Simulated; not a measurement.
# F-GaN-H chair monolayer in a perpendicular field, part 2 of 2

Aim: how the F-GaN-H chair monolayer screens a field along its normal, and what the field does to its bands. A positive field points along +c.

Plane-wave DFT, PBE-D3(BJ), built-in PAW (the session's first sound run).

So far, gap on the k-mesh (eV): step 2 (relaxing the slab) 2.34; step 5 (single point, field -0.03 V/Å) 2.38; step 6 (single point, field 0.15 V/Å) 2.13; step 7 (single point, field 0.25 V/Å) 1.96; step 8 (atoms held, field -0.25 V/Å) 2.62.

## 10. Relaxing in the field, field 0.1 V/Å

This step: plane-wave DFT, PBE-D3(BJ), built-in PAW.

Now the atoms may follow the field. A weak field makes forces of meV/Å to tens of meV/Å, so the force tolerance is set well below the usual one.

The input, input.yaml:

```yaml
crystal:
  lattice:
    - [3.247492291, 0.0, 0.0]
    - [-1.6237461455, 2.8124108226, 0.0]
    - [0.0, 0.0, 21.4285327342]
  atoms:
    - { symbol: H, position: [0.6666666667, 0.3333333333, 0.4200007584] }
    - { symbol: "N", position: [0.6666666667, 0.3333333333, 0.4678628101] }
    - { symbol: Ga, position: [0.3333333333, 0.6666666667, 0.4991230554] }
    - { symbol: F, position: [0.3333333333, 0.6666666667, 0.5799992416] }
kpoints:
  mp_grid: { grid: [12, 12, 1] }
hamiltonian:
  xc: pbe
  dispersion: d3bj
scf:
  occupations: { method: fermi_dirac, width: 0.02585 }
  convergence: { dr2_threshold: 1.0e-10 }
efield:
  axis: 3
  dipole_correction: true
  ramp_position: 0.9193
  ramp_width: 0.1736
  amplitude: 0.1
relax:
  f_tol: 0.001
  max_steps: 60
output:
  write_potential: true
  write_density: true
  volumetric_format: npy
```

Launch:

```
$ dft run input.yaml --threads 2 --pin off --max-ram 3072MiB --backend cpu --events-out ev --progress --plain --runs-dir out
```

Wall time 12 s (2 threads of Arm Neoverse V1, shared host); peak memory 0.4 GiB; 23 s of CPU time.

Hardly anything moved in the relaxation; the energy changed by under 0.2 meV an atom.

Numbers from this step:

| Item | Value |
| --- | --- |
| gap on the k-mesh | 2.219 eV |
| dipole along the normal | -0.3489 e·Å |

The relaxation took 3 steps and lowered the energy by 5.9e-5 eV; the largest force on the free atoms ends at 9.5e-4 eV/Å.

The dipole is -0.349 e·Å, 0.0183 e·Å from its value without field, and the gap on the mesh 2.219 eV.

## 11. Field on, atoms free, field -0.1 V/Å

The opposite sign, again from the field-free geometry; the difference of the two cancels what relaxes without a field.

input.yaml: that of step 10 with these lines changed.

```diff
@@ -23,3 +23,3 @@
   ramp_width: 0.1736
-  amplitude: 0.1
+  amplitude: -0.1
 relax:
```

Wall time 11 s (2 threads); peak memory 0.4 GiB; 22 s of CPU time.

No atom moved by 0.005 Å in the relaxation.

This step gave:

```
gap on the k-mesh       : 2.442 eV
dipole along the normal : -0.3853 e·Å
```

The relaxation took 3 steps and lowered the energy by 6.2e-5 eV; the largest force on the free atoms ends at 9.5e-4 eV/Å.

The dipole is -0.385 e·Å, -0.0182 e·Å from its value without field, and the gap on the mesh 2.442 eV.

## 12. Response, atoms relaxed

This step: plane-wave DFT, PBE-D3(BJ), built-in PAW; response to a field along the normal, atoms relaxed.

The same analysis on the two relaxed runs holds the ionic part too; their mesh is coarser, so small differences from the held value can come from that.

Numbers from this step:

* equivalent conductor thickness p/(ε₀AE): 3.613 Å
* distance between the outer atoms: 3.427 Å

The dipole of the cell by applied field:

```
applied field (V/Å)  dipole of the cell (e·Å)
            -0.1000                    -0.385
             0.1000                    -0.349
```

Local field over the applied field, running mean. From the potentials at -0.1 and 0.1 V/Å; running mean over 2.5 Å. Local field over applied field against z:

```
z (Å)  local field over applied field
  4.5                           1.000
  5.0                           0.999
  5.5                           0.998
  6.0                           0.995
  6.5                           0.985
  7.0                           0.958
  7.5                           0.887
  8.0                           0.804
  8.5                           0.643
  9.0                           0.534
  9.5                           0.300
 10.0                           0.131
 10.5                          0.0866
 11.0                           0.132
 11.5                           0.122
 12.0                           0.322
 12.5                           0.545
 13.0                           0.668
 13.5                           0.785
 14.0                           0.915
 14.5                           0.974
 15.0                           0.993
 15.5                           0.999
 16.0                           1.000
 16.5                           1.000
 17.0                           1.000
```

Electrons, planar mean, per unit field. Table of induced electron density by z:

z (Å), induced electron density (e/Å³ per V/Å) and a bar from the least value:
```
     4.02     0.0000 ###############
     4.32     0.0000 ###############
     4.76     0.0000 ###############
     5.06     0.0000 ###############
     5.51     0.0000 ###############
     5.80     0.0000 ###############
     6.25     0.0000 ###############
     6.55     0.0001 ###############
     6.85     0.0001 ###############
     7.29     0.0003 ################
     7.59     0.0006 ################
     8.04     0.0015 ################
     8.33     0.0027 ################
     8.78     0.0055 #################
     9.08     0.0042 ################
     9.37     0.0032 ################
     9.82     0.0009 ################
    10.12    -0.0145 ############
    10.57    -0.0678 
    10.86     0.0639 ##############################
    11.31     0.0103 ##################
    11.61     0.0032 ################
    12.05    -0.0039 ###############
    12.35    -0.0031 ###############
    12.65     0.0025 ################
    13.10    -0.0017 ###############
    13.39    -0.0015 ###############
    13.84    -0.0006 ###############
    14.14    -0.0003 ###############
    14.58    -0.0001 ###############
    14.88     0.0000 ###############
    15.18     0.0000 ###############
    15.62     0.0000 ###############
    15.92     0.0000 ###############
    16.37     0.0000 ###############
    16.67     0.0000 ###############
    17.11     0.0000 ###############
    17.41     0.0000 ###############
```

The induced dipole is that of a conductor 3.61 Å thick.

## 13. With spin-orbit coupling, k-mesh 12×12×1

This step: plane-wave DFT, PBE, fully relativistic PAW with spin-orbit coupling.

Heavy atoms split their bands by spin-orbit coupling, so this run uses fully relativistic files and two-component states.

input.yaml, the sections that differ from step 11:

```yaml
kpoints:
  mp_grid: { grid: [12, 12, 1] }
  band_path: { path: [[0, 0, 0], [0.12, 0, 0]], npoints: 24 }
hamiltonian:
  xc: pbe
  pseudopotentials: { kind: paw_fr }
magnetization:
  noncollinear: true
  spin_orbit: true
scf:
  occupations: { method: fermi_dirac, width: 0.02585 }
  convergence: { dr2_threshold: 1.0e-09 }
efield:
  axis: 3
  dipole_correction: true
  ramp_position: 0.97
  ramp_width: 0.06
  amplitude: 0
# crystal, output: as in step 11
# relax: removed
```

Wall time 44 s (2 threads); peak memory 0.82 GiB.

Numbers from this step:

```
gap on the k-mesh                  : 2.324 eV
dipole along the normal            : -0.3671 e·Å
gap along the path                 : 2.324 eV
smallest direct gap along the path : 2.324 eV
step between the vacuum levels     : 7.273 eV
ionisation energy, upper face      : 10.98 eV
electron affinity, upper face      : 8.656 eV
ionisation energy, lower face      : 3.707 eV
gap, the smaller of path and mesh  : 2.324 eV
```

The electronic bands at the labelled points (eV, zero at the Fermi level of the run, which the smearing sets inside the gap):

```
  point  band 23  band 24  band 25  band 26  band 27  band 28  band 29  band 30
      Γ    -1.21    -1.21    -1.18    -1.18     1.14     1.14     2.66     2.66
halfway    -1.30    -1.29    -1.20    -1.20     1.29     1.30     2.77     2.77
    end    -1.47    -1.46    -1.23    -1.22     1.63     1.64     3.07     3.07
```

The gap is 2.32 eV, with the valence edge 10.98 eV and the conduction edge 8.66 eV under the upper vacuum level.

## 14. Spin splitting near the zone centre, field 0

This step: plane-wave DFT, PBE, fully relativistic PAW with spin-orbit coupling; spin splitting near the zone centre.

Levels that meet at the zone centre are followed outwards; a split that grows in proportion to k gives the Rashba parameter as ΔE/2k.

This step gave:

```
largest split over 2k that stays linear in k : 0.03581 eV Å
```

Groups of levels that meet at the zone centre and whose split, tested at two k, grows in proportion to k or stays under 1 meV; groups that fail this test are left out. Spin splitting, by row:

```
level at the first point (eV from the Fermi level)  states  split at k = 0.034 1/A (eV)  split over 2k (eV Å)
                                            -1.872       2                       0.0024               0.03581
                                            -1.211       2                       0.0019               0.02835
                                             1.143       2                       0.0017               0.02536
```

## 15. With spin-orbit coupling, k-mesh 12×12×1, field 0.3 V/Å

This step: plane-wave DFT, PBE, fully relativistic PAW with spin-orbit coupling.

The same in a field along the normal.

input.yaml: that of step 13 with these lines changed.

```diff
@@ -25,5 +25,5 @@
   dipole_correction: true
-  ramp_position: 0.97
-  ramp_width: 0.06
-  amplitude: 0
+  ramp_position: 0.9159
+  ramp_width: 0.1803
+  amplitude: 0.3
 output:
```

The job ended after 43 s (2 threads; peak memory 0.82 GiB; 83 s of CPU time).

Numbers from this step:

```
gap on the k-mesh                  : 1.839 eV
dipole along the normal            : -0.3155 e·Å
gap along the path                 : 1.839 eV
smallest direct gap along the path : 1.839 eV
gap, the smaller of path and mesh  : 1.839 eV
```

The dipole is -0.315 e·Å, and the gap 1.839 eV.

## 16. Spin splitting near the zone centre, field 0.3 V/Å

This step: plane-wave DFT, PBE, fully relativistic PAW with spin-orbit coupling; spin splitting near the zone centre.

Numbers from this step:

```yaml
largest_split_over_2k_that_stays_linear_in_k: 0.04476 eV Å
```

## 17. The same run with other settings

This step: plane-wave DFT, PBE-D3(BJ), built-in PAW.

An input spoilt on purpose, to show how the run answers: it repeats the earlier run at 0.03 V/Å with efield.ramp_position from 0.97 to 0.459, and scf.max_iter set to 80.

input.yaml, the sections that differ from step 15:

```yaml
kpoints:
  mp_grid: { grid: [18, 18, 1] }
  band_path:
    path: [[0, 0, 0], [0.5, 0, 0], [0.33333333, 0.33333333, 0], [0, 0, 0]]
    npoints: 16
hamiltonian:
  xc: pbe
  dispersion: d3bj
scf:
  occupations: { method: fermi_dirac, width: 0.02585 }
  convergence: { dr2_threshold: 1.0e-10 }
  max_iter: 80
efield:
  axis: 3
  dipole_correction: true
  ramp_position: 0.459
  ramp_width: 0.06
  amplitude: 0.03
# crystal, output: as in step 15
# magnetization: removed
```

Elapsed: 0.36 s, on 2 threads; peak memory 0.27 GiB.

The input was rejected at the start.

The program's message: “Error: efield: ion 1 (N) at fractional coordinate 0.4679 along the field axis lies inside the sawtooth ramp with 2 of the planes that the density is read on at each end, [0.4451, 0.5329] — the ramp mu …”

The fault put into the input: the ramp among the atoms.

## 18. The same run with other settings

An input spoilt on purpose, to show how the run answers: it repeats the earlier run at 0.03 V/Å with basis.ecutwfc to 80 eV, and scf.max_iter set to 80.

input.yaml: that of step 17 with these lines changed.

```diff
@@ -25,3 +25,3 @@
   dipole_correction: true
-  ramp_position: 0.459
+  ramp_position: 0.97
   ramp_width: 0.06
@@ -32 +32,3 @@
   volumetric_format: npy
+basis:
+  ecutwfc: "80 eV"
```

Elapsed: 2.4 s, on 2 threads; peak memory 0.25 GiB.

```
                     quantity  this run  earlier run  difference
dipole along the normal (e·Å)  -0.04205      -0.3620        0.32
```

It moves by +0.32 e·Å.

With this change the program also warns of density in the ramp of the sawtooth; these numbers are not the system's.

## 19. Outcome

```yaml
gap_without_field: 2.34 eV
ionisation_energy_upper_face: 11.0 eV
electron_affinity_upper_face: 8.66 eV
step_between_the_vacuum_levels: 7.27 eV
equivalent_conductor_thickness_atoms_held: 3.37 Å
equivalent_conductor_thickness_atoms_relaxed: 3.61 Å
largest_split_over_2k_that_stays_linear_in_k_at_0_v_a: 0.0358 eV Å
largest_split_over_2k_that_stays_linear_in_k_at_0p3_v_a: 0.0448 eV Å
```

What this shows: The induced dipole equals that of a perfect conductor 3.37 Å thick, while the outer atoms lie 3.43 Å apart; an out-of-plane ε follows only once a thickness t is chosen, by 1 − 1/ε = 3.37 Å / t. The two faces differ: the vacuum level above lies 7.27 eV higher than the one below. The gap goes from 2.34 eV to 2.62 eV at -0.25 V/Å. Letting the atoms follow the field adds 0.24 Å to the equivalent conductor thickness: the ionic part of the response. With the field reversed the gap is 1.96 eV at 0.25 V/Å. Semilocal functionals give gaps that are too small, and excitons are not included. The field series itself is without spin-orbit coupling.

[Logs are printed without paths, hosts, clocks, repeated set-up lines and the standing remarks that a program may print on its own settings, such as how far it seeks lower states.]

[Hosts, paths, dates, database ids (printed as entryN), source tags and the programs' standing remarks are cut or masked in the printed files.]

[Maps of the electrostatic potential energy from the program leave out the sawtooth potential of an applied field or a dipole correction, so their vacuum need not be flat; planar profiles and work functions include it.]
